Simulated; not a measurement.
# Stack of 1T-MnCl2 under 1T-ZrS2, unshifted in a perpendicular field, part 2 of 2

Wanted: the out-of-plane response of the stack of 1T-MnCl2 under 1T-ZrS2, unshifted. A positive field points along +c.

Plane-wave DFT, PBE-D3(BJ), built-in PAW (the session's first sound run).

So far. Step 7 (Single point, field -0.2 V/Å): The dipole is -0.117 e·Å, -0.112 e·Å from its value without field, and the gap 0.757 eV. Step 8 (Atoms held, field 0.35 V/Å): The dipole is 0.190 e·Å, 0.195 e·Å from its value without field, and the gap 1.115 eV.

### Step 9. Response, atoms held (continued)

Local field over the applied field, running mean. From the potentials at -0.1 and 0.1 V/Å; running mean over 2.5 Å. Table of local field over applied field by z:

z (Å), local field over applied field and a bar:
```
        5      0.999 ##############################
        6      0.984 ##############################
        7      0.874 ##########################
        8      0.577 #################
        9      0.289 #######
       10      0.183 ####
       11      0.188 ####
       12      0.292 #######
       13      0.415 ###########
       14      0.337 #########
       15      0.133 ##
       16      0.059 
       17      0.086 #
       18      0.284 #######
       19      0.633 ##################
       20      0.913 ###########################
       21      0.989 ##############################
       22      0.999 ##############################
```

Electrons, planar mean, per unit field. The induced electron density by z:

| z (Å) | induced electron density (e/Å³ per V/Å) |
| --- | --- |
| 4.5 | 1.3e-6 |
| 5.0 | 4.8e-6 |
| 5.5 | 1.8e-5 |
| 6.0 | 6.3e-5 |
| 6.5 | 2.1e-4 |
| 7.0 | 6.5e-4 |
| 7.5 | 0.00175 |
| 8.0 | 0.00339 |
| 8.5 | 0.00263 |
| 9.0 | 9.2e-4 |
| 9.5 | -3.1e-4 |
| 10.0 | -9.7e-4 |
| 10.5 | 2.9e-4 |
| 11.0 | 0.00104 |
| 11.5 | -1.7e-4 |
| 12.0 | -0.00141 |
| 12.5 | -0.00270 |
| 13.0 | -0.00130 |
| 13.5 | 0.00152 |
| 14.0 | 0.00312 |
| 14.5 | 0.00138 |
| 15.0 | 4.6e-4 |
| 15.5 | -2.3e-4 |
| 16.0 | -3.1e-4 |
| 16.5 | 4.1e-4 |
| 17.0 | 6.9e-5 |
| 17.5 | -5.8e-4 |
| 18.0 | -0.00173 |
| 18.5 | -0.00378 |
| 19.0 | -0.00269 |
| 19.5 | -0.00118 |
| 20.0 | -4.2e-4 |
| 20.5 | -1.4e-4 |
| 21.0 | -4.4e-5 |
| 21.5 | -1.3e-5 |
| 22.0 | -3.8e-6 |
| 22.5 | -1.1e-6 |

By hand: between -0.1 and 0.1 V/Å the dipole changes by 0.1118 e·Å, a slope of 0.5588 e·Å²/V. A perfect conductor of thickness t has p = ε₀AEt, so t = 180.95 × 0.5588 / 11.533 = 8.77 Å (e/ε₀ = 180.95 V·Å, A in Å²).

The induced dipole is that of a conductor 8.77 Å thick.

### Step 10. The same run with other settings

This step: plane-wave DFT, PBE-D3(BJ), built-in PAW.

A run with a changed input: it repeats the earlier run at 0.1 V/Å with scf.algorithm to direct_min, scf.occupations.width from 0.05 removed and scf.occupations.method from fermi_dirac to tetrahedron.

input.yaml reads:

```yaml
crystal:
  lattice:
    - [3.6491990364, 0.0, 0.0]
    - [-1.8245995182, 3.160299069, 0.0]
    - [0.0, 0.0, 26.6704307057]
  atoms:
    - { symbol: Cl, position: [0.6666666667, 0.3333333333, 0.3374523681], spin: 0.12 }
    - { symbol: Mn, position: [0.0, 0.0, 0.390097096], spin: 4.36 }
    - { symbol: Cl, position: [0.3333333333, 0.6666666667, 0.4423261998], spin: 0.12 }
    - { symbol: S, position: [0.6666666667, 0.3333333333, 0.5533361075] }
    - { symbol: Zr, position: [0.0, 0.0, 0.6078768557] }
    - { symbol: S, position: [0.3333333333, 0.6666666667, 0.6625476319] }
magnetization:
  spin_polarized: true
kpoints:
  mp_grid: { grid: [18, 18, 1] }
  band_path:
    path: [[0, 0, 0], [0.5, 0, 0], [0.33333333, 0.33333333, 0], [0, 0, 0]]
    npoints: 16
hamiltonian:
  xc: pbe
  dispersion: d3bj
scf:
  occupations: { method: tetrahedron }
  convergence: { dr2_threshold: 1.0e-10 }
  algorithm: direct_min
efield:
  axis: 3
  dipole_correction: true
  ramp_position: 0.97
  ramp_width: 0.06
  amplitude: 0.1
output:
  write_potential: true
  write_density: true
  volumetric_format: npy
```

Started as:

```
dft run input.yaml --threads 4 --pin off --max-ram 6144MiB --backend cpu --events-out ev --progress --plain --runs-dir out
```

It took 0.01 s on 4 threads of Arm Neoverse V2, shared host; peak memory 0.07 GiB.

The program refused the input before any cycle.

The program's message: “Error: inconsistent input (scf.algorithm, scf.occupations.method): direct minimisation with tetrahedron occupations — the free energy that is minimised is that of smeared or fixed occupations, and a t …”

### Step 11. The same run with other settings

This step: plane-wave DFT, PBE-D3(BJ), built-in PAW, but for the change named below.

Another changed input: it repeats the earlier run at 0.1 V/Å with kpoints.mp_grid.shift to [0.5, 0.5, 0.0] and hamiltonian.xc from pbe to r2scan.

Edit input.yaml of step 10 so:

```diff
@@ -15,3 +15,3 @@
 kpoints:
-  mp_grid: { grid: [18, 18, 1] }
+  mp_grid: { grid: [18, 18, 1], shift: [0.5, 0.5, 0.0] }
   band_path:
@@ -20,8 +20,7 @@
 hamiltonian:
-  xc: pbe
+  xc: r2scan
   dispersion: d3bj
 scf:
-  occupations: { method: tetrahedron }
+  occupations: { method: fermi_dirac, width: 0.05 }
   convergence: { dr2_threshold: 1.0e-10 }
-  algorithm: direct_min
 efield:
```

The job ended after 3.5 min (4 threads; peak memory 3.1 GiB).

This step gave:

```yaml
site_moments: 0.1021, 4.447, 0.1033, 4.51e-4, 9.95e-4, 2.82e-4 μB
dipole_along_the_normal: 0.04927 e·Å
gap_along_the_path: 1.440 eV
gap_the_smaller_of_path_and_mesh: 1.440 eV
```

Deep bands are left out, so band numbers here count from the lowest band kept and differ from the log's. Electronic bands along the path, in eV, zero at the Fermi level of the run, which the smearing sets inside the gap; # counts the bands kept:

| point | up #14 | up #16 | up #17 | up #18 | down #10 | down #11 | down #12 | down #13 |
| --- | --- | --- | --- | --- | --- | --- | --- | --- |
| Γ | -1.01 | -0.69 | -0.69 | 1.33 | -1.43 | -0.69 | -0.69 | 1.33 |
| halfway | -1.55 | -1.14 | -1.09 | 1.15 | -2.84 | -1.54 | -1.14 | 1.15 |
| M | -1.88 | -1.18 | -1.10 | 0.75 | -2.98 | -1.86 | -1.65 | 0.75 |
| halfway | -2.54 | -1.29 | -1.24 | 1.47 | -2.87 | -2.53 | -1.94 | 1.47 |
| K | -2.54 | -1.38 | -1.34 | 2.13 | -2.57 | -2.54 | -2.31 | 2.13 |
| halfway | -2.24 | -1.38 | -1.10 | 1.78 | -2.65 | -2.24 | -1.19 | 1.78 |
| Γ | -1.01 | -0.69 | -0.69 | 1.33 | -1.43 | -0.69 | -0.69 | 1.33 |

| quantity | this run | earlier run | difference |
| --- | --- | --- | --- |
| dipole along the normal (e·Å) | 0.04927 | 0.05047 | -0.0012 |
| gap along the path (eV) | 1.440 | 1.105 | 0.33 |
| total moment (μB) | 5.000 | 5.000 | 4.7e-7 |

What moves beyond 0.01 in its unit (for the dipole 0.5 % and 5e-5 e·Å): gap along the path (+0.335 eV) and dipole along the normal (-0.0012 e·Å).

### Step 12. Outcome

```json
{"gap without field": "1.03 eV", "ionisation energy, upper face": "6.34 eV", "electron affinity, upper face": "5.31 eV", "step between the vacuum levels": "0.0841 eV", "equivalent conductor thickness, atoms held": "8.77 Å"}
```

In words: The induced dipole equals that of a perfect conductor 8.77 Å thick, while the outer atoms lie 8.67 Å apart; an out-of-plane ε follows only once a thickness t is chosen, by 1 − 1/ε = 8.77 Å / t. The two faces differ: the vacuum level above lies 0.08 eV higher than the one below. The gap goes from 1.03 eV to 1.11 eV at 0.35 V/Å. With the field reversed the gap is 0.76 eV at -0.2 V/Å. Semilocal functionals give gaps that are too small, and excitons are not included. The magnetic order is the one reached from the typed start; other orders were not compared. Spin-orbit coupling is left out.

[Logs are printed without paths, hosts, clocks, repeated set-up lines and the standing remarks that a program may print on its own settings, such as how far it seeks lower states.]

[Hosts, paths, dates, database ids (printed as entryN), source tags and the programs' standing remarks are cut or masked in the printed files.]

[Maps of the electrostatic potential energy from the program leave out the sawtooth potential of an applied field or a dipole correction, so their vacuum need not be flat; planar profiles and work functions include it.]
